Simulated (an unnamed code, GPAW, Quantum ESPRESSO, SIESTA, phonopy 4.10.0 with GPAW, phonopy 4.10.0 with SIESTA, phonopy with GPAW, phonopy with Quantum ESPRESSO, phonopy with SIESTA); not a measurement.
# BeH2 (Fm-3m): phonons from several programs, part 2 of 2

How far do programs and bases agree on the phonons of BeH2 (Fm-3m)?

Quantum ESPRESSO 7.5; DFT LDA, plane waves, GBRV ultrasoft pseudopotentials (first level; the others are named where they enter).

So far, highest frequency (cm⁻¹): step 8 (force constants by phonopy, GPAW LDA (own cell)) 1431.

The structure was built from a prototype and need not be the compound's stable phase.

**9. Side by side: Quantum ESPRESSO LDA GBRV ultrasoft 45 (own cell) and GPAW LDA 650 (own cell)**

Modes are matched by rank at each shared wavevector, so modes of unlike symmetry can be paired where their order differs.

Numbers from this step:

```yaml
root_mean_square_difference: 64.14 cm⁻¹
largest_difference: 199.4 cm⁻¹
root_mean_square_difference_on_the_path: 70.2 cm⁻¹
largest_difference_on_the_path: 486.9 cm⁻¹
```

The 12 of 24 modes that differ most. Frequencies side by side:

| q (reciprocal lattice) | mode | Quantum ESPRESSO LDA GBRV ultrasoft 45 (own cell) (cm⁻¹) | GPAW LDA 650 (own cell) (cm⁻¹) |
| --- | --- | --- | --- |
| 0 0 0 | 4 | 472.1 | 434.5 |
| 0 0 0 | 5 | 472.1 | 434.5 |
| 0 0 0 | 6 | 472.1 | 434.5 |
| -0.5 0 0 | 1 | 59.19 | -15.02 |
| -0.5 0 0 | 2 | 59.19 | -15.02 |
| -0.5 0 0 | 3 | 230.3 | 203.2 |
| -0.5 0 0 | 8 | 1045 | 1027 |
| -0.5 0 0 | 9 | 1045 | 1027 |
| -0.5 -0.5 0 | 1 | -1503 | -1469 |
| -0.5 -0.5 0 | 2 | -431.2 | -630.6 |
| -0.5 -0.5 0 | 3 | -431.2 | -630.6 |
| -0.5 -0.5 0 | 6 | 458.8 | 474.2 |

Lines: Quantum ESPRESSO LDA GBRV ultrasoft 45 (own cell). Phonon branches along the path, in cm⁻¹:

| point | branch 1 | branch 2 | branch 3 | branch 4 | branch 5 | branch 6 | branch 7 | branch 8 | branch 9 |
| --- | --- | --- | --- | --- | --- | --- | --- | --- | --- |
| Γ | 0 | 0 | 0 | 472 | 472 | 472 | 1219 | 1219 | 1219 |
| halfway | -496 | -203 | -203 | 339 | 420 | 420 | 1086 | 1319 | 1319 |
| X | -1503 | -431 | -431 | -215 | -215 | 459 | 1310 | 1310 | 1371 |
| halfway | -1436 | -407 | -364 | -203 | -178 | 437 | 1293 | 1307 | 1382 |
| U | -1245 | -298 | -166 | 61 | 159 | 378 | 1241 | 1290 | 1404 |
| K | -1245 | -298 | -166 | 61 | 159 | 378 | 1241 | 1290 | 1404 |
| halfway | -251 | 137 | 235 | 332 | 850 | 875 | 955 | 978 | 1364 |
| Γ | 0 | 0 | 0 | 472 | 472 | 472 | 1219 | 1219 | 1219 |
| halfway | 114 | 114 | 164 | 653 | 762 | 762 | 1086 | 1159 | 1159 |
| L | 59 | 59 | 230 | 801 | 928 | 1034 | 1034 | 1045 | 1045 |
| halfway | -654 | -584 | -127 | 218 | 292 | 952 | 979 | 1320 | 1342 |
| W | -1058 | -1022 | -204 | 282 | 282 | 951 | 951 | 1378 | 1404 |
| halfway | -1373 | -647 | -209 | -98 | 387 | 429 | 1228 | 1343 | 1389 |
| X | -1503 | -431 | -431 | -215 | -215 | 459 | 1310 | 1310 | 1371 |

The same for GPAW LDA 650 (own cell):

| point | branch 1 | branch 2 | branch 3 | branch 4 | branch 5 | branch 6 | branch 7 | branch 8 | branch 9 |
| --- | --- | --- | --- | --- | --- | --- | --- | --- | --- |
| Γ | 0 | 0 | 0 | 434 | 434 | 434 | 1218 | 1218 | 1218 |
| X | -1469 | -631 | -631 | -220 | -220 | 474 | 1319 | 1319 | 1384 |
| U | -1234 | -461 | -340 | -172 | 53 | 388 | 1244 | 1287 | 1417 |
| K | -1234 | -461 | -340 | -172 | 53 | 388 | 1244 | 1287 | 1417 |
| Γ | 0 | 0 | 0 | 434 | 434 | 434 | 1218 | 1218 | 1218 |
| L | -15 | -15 | 203 | 816 | 939 | 1020 | 1020 | 1027 | 1027 |
| W | -1082 | -1044 | -212 | 291 | 291 | 903 | 903 | 1390 | 1417 |
| X | -1469 | -631 | -631 | -220 | -220 | 474 | 1319 | 1319 | 1384 |

Differences on the mesh leave out the acoustic modes at Γ and count each listed wavevector once.

The largest difference on the solved modes is 199.4 cm⁻¹, 14 % of the first level's highest frequency, between 431i and 631i cm⁻¹ as paired by rank; along the path, away from Γ and branch by branch, the interpolated bands part by up to 487 cm⁻¹.

**10. Forces on displaced supercells, SIESTA LDA SZ**

Strictly confined atomic orbitals (SZ) keep the basis small; forces then carry an error of the basis and a ripple from the real-space grid.

This step: DFT LDA, numerical atomic orbitals (SZ), PseudoDojo norm-conserving pseudopotentials converted to PSML (SIESTA 5.4.2).

forces.py reads:

```python
import os
import numpy as np
from ase.io import read, write
from ase.units import Rydberg
from ase.calculators.siesta import Siesta
from ase.calculators.siesta.parameters import Species
from glob import glob

def calculator(label):
    return Siesta(label='siesta', directory=label, command='mpirun -n 4 siesta < PREFIX.fdf > PREFIX.out', xc='PW92', basis_set='SZ',
                  energy_shift=0.01 * Rydberg, mesh_cutoff=800 * Rydberg, spin='non-polarized', pseudo_path=os.path.abspath('pseudo'), symlink_pseudos=True,
                  species=[Species(symbol=e, basis_set='SZ', pseudopotential=e + '.psml') for e in ['Be', 'H']],
                  fdf_arguments={'kgrid.MonkhorstPack': ['8 0 0 0.0', '0 8 0 0.0', '0 0 8 0.0'], 'SCF.DM.Tolerance': 1e-6, 'MaxSCFIterations': 200, 'SCF.MustConverge': True,
                                 'ElectronicTemperature': '0.1 eV', 'SCF.Mixer.Weight': 0.2, 'SCF.Mixer.History': 8, 'Diag.ParallelOverK': True, 'PAO.Polarization.NonPerturbative': True,
                                 'Grid.CellSampling': ['0.5 0.5 0.0', '0.5 0.0 0.5', '0.0 0.5 0.5']})

forces = []
for name in sorted(glob('POSCAR-*')):
    atoms = read(name, format='vasp')
    atoms.calc = calculator(name.replace('POSCAR', 'disp'))
    forces.append(atoms.get_forces())
    print(name, 'energy', round(atoms.get_potential_energy(), 6), 'eV  largest force', round(float(abs(forces[-1]).max()), 5), 'eV/A', flush=True)
np.save('forces.npy', np.array(forces))
```

POSCAR reads:

```
Be H 
 1.0000000000000000
     0.0000000000000000    1.9540298999999997    1.9540298999999990
     1.9540298999999992    0.0000000000000000    1.9540298999999992
     1.9540298999999992    1.9540298999999997    0.0000000000000000
 Be  H  
   1   2
Direct
  0.0000000000000000  0.0000000000000000 -0.0000000000000000
  0.2500000000000000  0.2500000000000000  0.2500000000000000
  0.7499999999999999  0.7500000000000000  0.7500000000000000
```

displace.py reads:

```python
import phonopy
from phonopy.interface.calculator import read_crystal_structure, write_supercells_with_displacements

cell, info = read_crystal_structure('POSCAR', interface_mode='vasp')
ph = phonopy.Phonopy(cell, supercell_matrix=[2, 2, 2], primitive_matrix='P')
ph.generate_displacements(distance=0.02)
write_supercells_with_displacements('vasp', ph.supercell, ph.supercells_with_displacements)
ph.save('phonopy_disp.yaml')
print(len(ph.supercells_with_displacements), 'displaced supercells of', len(ph.supercell), 'atoms')
```

On the command line:

```console
$ python displace.py
$ python forces.py
```

Worked out from the results:

| Quantity | Value |
| --- | --- |
| net force left over, by displaced cell | 2.00e-4, 3.00e-5 eV/Å |

The largest force components lie between 0.093 and 0.17 eV/Å.

**11. Force constants by phonopy, SIESTA LDA SZ**

phonons.py reads:

```python
import numpy as np
import phonopy

ph = phonopy.load('phonopy_disp.yaml', produce_fc=False, is_nac=False)
f = np.load('forces.npy')
ph.forces = f - f.mean(axis=1, keepdims=True)
ph.produce_force_constants()
ph.symmetrize_force_constants()
ph.run_mesh([2, 2, 2], is_gamma_center=True)
for q, w, x in zip(ph.mesh.qpoints, ph.mesh.weights, ph.mesh.frequencies):
    print('q', np.round(q, 4), 'weight', w, 'THz', np.round(x, 3))
ph.run_mesh([15, 15, 15], is_gamma_center=True)
ph.run_thermal_properties(temperatures=[100, 300], cutoff_frequency=0.05)
for t, F, S, C in zip(*ph.thermal_properties.thermal_properties):
    print(f'T {t:.0f} K  F {F:.3f} kJ/mol  S {S:.3f} J/K/mol  Cv {C:.3f} J/K/mol')
```

On the command line:

```console
$ python phonons.py
```

Worked out from the results:

```
share of modes beyond 3i cm⁻¹ on the dense interpolated mesh       : 0.1948
lowest frequency on the path                                       : -2732 cm⁻¹
highest optical zone-centre mode (no LO-TO term)                   : 1877 cm⁻¹
lowest optical zone-centre mode                                    : 565.1 cm⁻¹
lowest mode on the q mesh (acoustic ones at the zone centre apart) : -2732 cm⁻¹
```

No LO-TO term; unit eigenvectors of the mass-weighted matrix. The modes at Γ (shares of kinetic energy by element, %):

| mode | frequency (cm⁻¹) | symmetry | Be % | H % |
| --- | --- | --- | --- | --- |
| 1 | 0.0 | T1u | 82 | 18 |
| 2 | 0.0 | T1u | 82 | 18 |
| 3 | 0.0 | T1u | 82 | 18 |
| 4 | 565.1 | T1u | 18 | 82 |
| 5 | 565.1 | T1u | 18 | 82 |
| 6 | 565.1 | T1u | 18 | 82 |
| 7 | 1877.3 | T2g | 0 | 100 |
| 8 | 1877.3 | T2g | 0 | 100 |
| 9 | 1877.3 | T2g | 0 | 100 |

Displacements in mode 4 (565.1 cm⁻¹), the largest set to 1:
```
Be1 -0.04 -0.22 -0.02
H2   0.18  1.00  0.10
H3   0.18  1.00  0.10
```

Displacements in mode 7 (1877.3 cm⁻¹), the largest set to 1:
```
Be1  0.00  0.00  0.00
H2  -0.10  1.00 -0.23
H3   0.10 -1.00  0.23
```

Frequencies (cm⁻¹) at each irreducible wavevector; negative means imaginary. Frequencies by wavevector:

| q (fractions) | star | mode 1 | mode 2 | mode 3 | mode 4 | mode 5 | mode 6 | mode 7 | mode 8 | mode 9 |
| --- | --- | --- | --- | --- | --- | --- | --- | --- | --- | --- |
| 0 0 0 | 1 | 0 | 0 | 0 | 565.1 | 565.1 | 565.1 | 1877 | 1877 | 1877 |
| -0.5 0 0 | 4 | 343.4 | 343.4 | 625.4 | 1527 | 1527 | 1559 | 1559 | 1750 | 1969 |
| -0.5 -0.5 0 | 3 | -2732 | -1174 | -1174 | 500.3 | 500.3 | 889.4 | 2039 | 2039 | 2282 |

The thermal lines of the log leave the imaginary modes out and are not taken as results.

The highest mode goes from 1418 cm⁻¹ in the first level to 2376 cm⁻¹ in the same cell.

**12. The two compared: Quantum ESPRESSO LDA GBRV ultrasoft 45 (own cell) and SIESTA LDA SZ**

Modes are paired by rank here, not by symmetry.

Numbers from this step:

| Quantity | Value |
| --- | --- |
| root-mean-square difference | 650.0 cm⁻¹ |
| largest difference | 1229 cm⁻¹ |
| root-mean-square difference on the path | 640.6 cm⁻¹ |
| largest difference on the path | 1228 cm⁻¹ |

The 12 of 24 modes that differ most. Frequencies side by side:

| q (reciprocal lattice) | mode | Quantum ESPRESSO LDA GBRV ultrasoft 45 (own cell) (cm⁻¹) | SIESTA LDA SZ (cm⁻¹) |
| --- | --- | --- | --- |
| 0 0 0 | 7 | 1219 | 1877 |
| -0.5 0 0 | 4 | 801 | 1527 |
| -0.5 0 0 | 8 | 1045 | 1750 |
| -0.5 0 0 | 9 | 1045 | 1969 |
| -0.5 -0.5 0 | 1 | -1503 | -2732 |
| -0.5 -0.5 0 | 2 | -431.2 | -1174 |
| -0.5 -0.5 0 | 3 | -431.2 | -1174 |
| -0.5 -0.5 0 | 4 | -215 | 500.3 |
| -0.5 -0.5 0 | 5 | -215 | 500.3 |
| -0.5 -0.5 0 | 7 | 1310 | 2039 |
| -0.5 -0.5 0 | 8 | 1310 | 2039 |
| -0.5 -0.5 0 | 9 | 1371 | 2282 |

Lines: Quantum ESPRESSO LDA GBRV ultrasoft 45 (own cell). Phonon branches along the path, in cm⁻¹:

| point | branch 1 | branch 2 | branch 3 | branch 4 | branch 5 | branch 6 | branch 7 | branch 8 | branch 9 |
| --- | --- | --- | --- | --- | --- | --- | --- | --- | --- |
| Γ | 0 | 0 | 0 | 472 | 472 | 472 | 1219 | 1219 | 1219 |
| halfway | -496 | -203 | -203 | 339 | 420 | 420 | 1086 | 1319 | 1319 |
| X | -1503 | -431 | -431 | -215 | -215 | 459 | 1310 | 1310 | 1371 |
| halfway | -1436 | -407 | -364 | -203 | -178 | 437 | 1293 | 1307 | 1382 |
| U | -1245 | -298 | -166 | 61 | 159 | 378 | 1241 | 1290 | 1404 |
| K | -1245 | -298 | -166 | 61 | 159 | 378 | 1241 | 1290 | 1404 |
| halfway | -251 | 137 | 235 | 332 | 850 | 875 | 955 | 978 | 1364 |
| Γ | 0 | 0 | 0 | 472 | 472 | 472 | 1219 | 1219 | 1219 |
| halfway | 114 | 114 | 164 | 653 | 762 | 762 | 1086 | 1159 | 1159 |
| L | 59 | 59 | 230 | 801 | 928 | 1034 | 1034 | 1045 | 1045 |
| halfway | -654 | -584 | -127 | 218 | 292 | 952 | 979 | 1320 | 1342 |
| W | -1058 | -1022 | -204 | 282 | 282 | 951 | 951 | 1378 | 1404 |
| halfway | -1373 | -647 | -209 | -98 | 387 | 429 | 1228 | 1343 | 1389 |
| X | -1503 | -431 | -431 | -215 | -215 | 459 | 1310 | 1310 | 1371 |

The same for SIESTA LDA SZ:

| point | branch 1 | branch 2 | branch 3 | branch 4 | branch 5 | branch 6 | branch 7 | branch 8 | branch 9 |
| --- | --- | --- | --- | --- | --- | --- | --- | --- | --- |
| Γ | 0 | 0 | 0 | 565 | 565 | 565 | 1877 | 1877 | 1877 |
| X | -2732 | -1174 | -1174 | 500 | 500 | 889 | 2039 | 2039 | 2282 |
| U | -2278 | -943 | -818 | 444 | 647 | 846 | 1991 | 2064 | 2350 |
| K | -2278 | -943 | -818 | 444 | 647 | 846 | 1991 | 2064 | 2350 |
| Γ | 0 | 0 | 0 | 565 | 565 | 565 | 1877 | 1877 | 1877 |
| L | 343 | 343 | 625 | 1527 | 1527 | 1559 | 1559 | 1750 | 1969 |
| W | -1974 | -1939 | 496 | 710 | 710 | 1418 | 1418 | 2282 | 2315 |
| X | -2732 | -1174 | -1174 | 500 | 500 | 889 | 2039 | 2039 | 2282 |

Differences on the mesh leave out the acoustic modes at Γ and count each listed wavevector once.

The largest difference on the solved modes is 1228.5 cm⁻¹, 87 % of the first level's highest frequency, between 1503i and 2732i cm⁻¹ as paired by rank.

**13. Displaced cells, GPAW LDA dzp**

Atomic orbitals (dzp) on a grid make a smaller and less complete basis than plane waves.

This step: DFT LDA, scalar-relativistic, numerical atomic orbitals (dzp), GPAW PAW setups (GPAW 26.7.0).

forces.py reads:

```python
import os
import numpy as np
from ase.io import read, write
from gpaw import GPAW, FermiDirac
from glob import glob
from ase.parallel import parprint, world

def calculator(label):
    return GPAW(mode='lcao', basis='dzp', h=0.14, xc='LDA', kpts={'size': (8, 8, 8), 'gamma': True},
                occupations=FermiDirac(0.1), convergence={'density': 1e-7}, maxiter=200, txt=label + '.txt')

forces = []
for name in sorted(glob('POSCAR-*')):
    atoms = read(name, format='vasp')
    atoms.calc = calculator(name.replace('POSCAR', 'disp'))
    forces.append(atoms.get_forces())
    parprint(name, 'energy', round(atoms.get_potential_energy(), 6), 'eV  largest force', round(float(abs(forces[-1]).max()), 5), 'eV/A', flush=True)
if world.rank == 0:
    np.save('forces.npy', np.array(forces))
```

POSCAR is that of step 10.

displace.py is that of step 10.

On the command line:

```console
$ python displace.py
$ mpirun -n 4 gpaw python forces.py
```

Worked out from the results:

| Item | Value |
| --- | --- |
| net force left over, by displaced cell | 0.00121, 0.00399 eV/Å |

The largest force components lie between 0.017 and 0.047 eV/Å.

**14. Force constants by phonopy, GPAW LDA dzp**

phonons.py is that of step 11.

On the command line:

```console
$ python phonons.py
```

Numbers from this step:

* share of modes beyond 3i cm⁻¹ on the dense interpolated mesh: 0.301
* lowest frequency on the path: -1398 cm⁻¹
* highest optical zone-centre mode (no LO-TO term): 1331 cm⁻¹
* lowest optical zone-centre mode: 212.4 cm⁻¹
* lowest mode on the q mesh (acoustic ones at the zone centre apart): -1398 cm⁻¹

No LO-TO term; unit eigenvectors of the mass-weighted matrix. Modes at Γ, with each element's share of the kinetic energy:

| mode | frequency (cm⁻¹) | symmetry | Be % | H % |
| --- | --- | --- | --- | --- |
| 1 | 0.0 | T1u | 82 | 18 |
| 2 | 0.0 | T1u | 82 | 18 |
| 3 | 0.0 | T1u | 82 | 18 |
| 4 | 212.4 | T1u | 18 | 82 |
| 5 | 212.4 | T1u | 18 | 82 |
| 6 | 212.4 | T1u | 18 | 82 |
| 7 | 1330.6 | T2g | 0 | 100 |
| 8 | 1330.6 | T2g | 0 | 100 |
| 9 | 1330.6 | T2g | 0 | 100 |

Displacements in mode 4 (212.4 cm⁻¹), the largest set to 1:
```
Be1  0.00  0.00 -0.22
H2  -0.02  0.01  1.00
H3  -0.02  0.01  1.00
```

Displacements in mode 7 (1330.6 cm⁻¹), the largest set to 1:
```
Be1  0.00  0.00  0.00
H2   0.00  1.00 -0.01
H3   0.00 -1.00  0.01
```

Frequencies (cm⁻¹) at each irreducible wavevector; negative means imaginary. Frequencies by wavevector:

| q (fractions) | star | mode 1 | mode 2 | mode 3 | mode 4 | mode 5 | mode 6 | mode 7 | mode 8 | mode 9 |
| --- | --- | --- | --- | --- | --- | --- | --- | --- | --- | --- |
| 0 0 0 | 1 | 0 | 0 | 0 | 212.4 | 212.4 | 212.4 | 1331 | 1331 | 1331 |
| -0.5 0 0 | 4 | -49.54 | -49.54 | 85.87 | 910.5 | 995.4 | 1097 | 1097 | 1123 | 1123 |
| -0.5 -0.5 0 | 3 | -1398 | -463.2 | -463.2 | -270.5 | -270.5 | 405.1 | 1395 | 1395 | 1436 |

The thermal lines of the log leave the imaginary modes out and are not taken as results.

The highest mode goes from 1418 cm⁻¹ in the first level to 1498 cm⁻¹ in the same cell.

**15. The two compared: Quantum ESPRESSO LDA GBRV ultrasoft 45 (own cell) and GPAW LDA dzp**

Worked out from the results:

```
root-mean-square difference             : 122.7 cm⁻¹
largest difference                      : 259.7 cm⁻¹
root-mean-square difference on the path : 92.6 cm⁻¹
largest difference on the path          : 441.2 cm⁻¹
```

The 12 of 24 modes that differ most. Frequencies side by side:

| q (reciprocal lattice) | mode | Quantum ESPRESSO LDA GBRV ultrasoft 45 (own cell) (cm⁻¹) | GPAW LDA dzp (cm⁻¹) |
| --- | --- | --- | --- |
| 0 0 0 | 4 | 472.1 | 212.4 |
| 0 0 0 | 5 | 472.1 | 212.4 |
| 0 0 0 | 6 | 472.1 | 212.4 |
| 0 0 0 | 7 | 1219 | 1331 |
| 0 0 0 | 8 | 1219 | 1331 |
| 0 0 0 | 9 | 1219 | 1331 |
| -0.5 0 0 | 1 | 59.19 | -49.54 |
| -0.5 0 0 | 2 | 59.19 | -49.54 |
| -0.5 0 0 | 3 | 230.3 | 85.87 |
| -0.5 0 0 | 4 | 801 | 910.5 |
| -0.5 -0.5 0 | 1 | -1503 | -1398 |
| -0.5 -0.5 0 | 7 | 1310 | 1395 |

Lines: Quantum ESPRESSO LDA GBRV ultrasoft 45 (own cell). The phonon branches at the labelled points (cm⁻¹):

| point | branch 1 | branch 2 | branch 3 | branch 4 | branch 5 | branch 6 | branch 7 | branch 8 | branch 9 |
| --- | --- | --- | --- | --- | --- | --- | --- | --- | --- |
| Γ | 0 | 0 | 0 | 472 | 472 | 472 | 1219 | 1219 | 1219 |
| halfway | -496 | -203 | -203 | 339 | 420 | 420 | 1086 | 1319 | 1319 |
| X | -1503 | -431 | -431 | -215 | -215 | 459 | 1310 | 1310 | 1371 |
| halfway | -1436 | -407 | -364 | -203 | -178 | 437 | 1293 | 1307 | 1382 |
| U | -1245 | -298 | -166 | 61 | 159 | 378 | 1241 | 1290 | 1404 |
| K | -1245 | -298 | -166 | 61 | 159 | 378 | 1241 | 1290 | 1404 |
| halfway | -251 | 137 | 235 | 332 | 850 | 875 | 955 | 978 | 1364 |
| Γ | 0 | 0 | 0 | 472 | 472 | 472 | 1219 | 1219 | 1219 |
| halfway | 114 | 114 | 164 | 653 | 762 | 762 | 1086 | 1159 | 1159 |
| L | 59 | 59 | 230 | 801 | 928 | 1034 | 1034 | 1045 | 1045 |
| halfway | -654 | -584 | -127 | 218 | 292 | 952 | 979 | 1320 | 1342 |
| W | -1058 | -1022 | -204 | 282 | 282 | 951 | 951 | 1378 | 1404 |
| halfway | -1373 | -647 | -209 | -98 | 387 | 429 | 1228 | 1343 | 1389 |
| X | -1503 | -431 | -431 | -215 | -215 | 459 | 1310 | 1310 | 1371 |

The same for GPAW LDA dzp:

| point | branch 1 | branch 2 | branch 3 | branch 4 | branch 5 | branch 6 | branch 7 | branch 8 | branch 9 |
| --- | --- | --- | --- | --- | --- | --- | --- | --- | --- |
| Γ | 0 | 0 | 0 | 212 | 212 | 212 | 1331 | 1331 | 1331 |
| X | -1398 | -463 | -463 | -270 | -270 | 405 | 1395 | 1395 | 1436 |
| U | -1154 | -216 | -166 | -153 | 291 | 328 | 1315 | 1362 | 1475 |
| K | -1154 | -216 | -166 | -153 | 291 | 328 | 1315 | 1362 | 1475 |
| Γ | 0 | 0 | 0 | 212 | 212 | 212 | 1331 | 1331 | 1331 |
| L | -50 | -50 | 86 | 910 | 995 | 1096 | 1096 | 1123 | 1123 |
| W | -989 | -945 | -249 | 224 | 224 | 1006 | 1006 | 1452 | 1480 |
| X | -1398 | -463 | -463 | -270 | -270 | 405 | 1395 | 1395 | 1436 |

Differences on the mesh leave out the acoustic modes at Γ and count each listed wavevector once.

The largest difference on the solved modes is 259.7 cm⁻¹, 18 % of the first level's highest frequency, between 472 and 212 cm⁻¹ as paired by rank; along the path, away from Γ and branch by branch, the interpolated bands part by up to 441 cm⁻¹.

**16. All levels side by side**

Results are set side by side.

No LO-TO term in any row. Ladder, by row:

| level | volume (Å³/atom) | highest (cm⁻¹) | mean of the real modes (cm⁻¹) | deepest imaginary point, path included (cm⁻¹; 0: none) | zero-point energy (eV/cell) | supercell |
| --- | --- | --- | --- | --- | --- | --- |
| Quantum ESPRESSO LDA GBRV ultrasoft 45 (own cell) | 4.974 | 1418 | 792 | -1503 | – | 2x2x2 |
| GPAW LDA 650 (own cell) | 5.019 | 1431 | 795.2 | -1469 | – | 2x2x2 |
| SIESTA LDA SZ | 4.974 | 2376 | 1243 | -2732 | – | 2x2x2 |
| GPAW LDA dzp | 4.974 | 1498 | 857.8 | -1398 | – | 2x2x2 |

The highest mode spans 1418.3 to 2375.7 cm⁻¹ over the rows.

**17. What came out**

```yaml
space_group_after_relaxation: Fm-3m
highest_optical_zone_centre_mode_no_lo_to_term_first_level: 1219 cm⁻¹
lowest_mode_on_the_q_mesh_acoustic_ones_at_the_zone_centre_apart_first_level: -1503 cm⁻¹
highest_frequency_quantum_espresso_lda_gbrv_ultrasoft_45_own_cell: 1418 cm⁻¹
highest_frequency_gpaw_lda_650_own_cell: 1431 cm⁻¹
highest_frequency_siesta_lda_sz: 2376 cm⁻¹
highest_frequency_gpaw_lda_dzp: 1498 cm⁻¹
```

**Reading.** In the first level's cell, GPAW LDA dzp misses Quantum ESPRESSO LDA GBRV ultrasoft 45 by 8.7 %, and SIESTA LDA SZ, the farthest, misses it by 46 % of its highest frequency (root mean square). Each in its own relaxed cell, GPAW LDA 650 misses Quantum ESPRESSO LDA GBRV ultrasoft 45 by 4.5 % of its highest frequency (root mean square). With Quantum ESPRESSO LDA, BeH2 is unstable, with a mode at 1503i cm⁻¹, and its spectrum reaches 1418 cm⁻¹. Of the further levels GPAW LDA 650 (own cell) and GPAW LDA dzp stand closest, 8.3 % apart by the same measure. Imaginary modes count as negative numbers here; near zero a small change of the force constants moves a frequency far, so these shares overstate differences in soft modes and another measure could rank the levels otherwise. The levels ran on unlike k meshes (7×7×7 and 8×8×8), which enters the differences in a metal. Where modes are paired by rank, a crossing of modes can hide larger changes than these shares show. These are harmonic frequencies at zero temperature: anharmonic shifts and linewidths and thermal expansion are left out. In a metal the frequencies hang on the k mesh and the smearing, most of all near Kohn anomalies. The unnamed code's run uses PAW files made for PBE under another functional. The q mesh stands for a supercell only 5.5 Å across, so branches between the solved wavevectors are rough. The structure is a hypothetical one, built on a prototype. The electrons are smeared by 0.1 eV in the forces, which acts like an electron temperature; in a metal or semimetal, modes can move by several per cent with it and with the k mesh.

[Host names and launcher messages were left out of these logs when they were recorded.]

[Logs are printed without paths, hosts, clocks, repeated set-up lines and the standing remarks that a program may print on its own settings, such as how far it seeks lower states.]

[Hosts, paths, dates, database ids (printed as entryN), source tags and the programs' standing remarks are cut or masked in the printed files.]
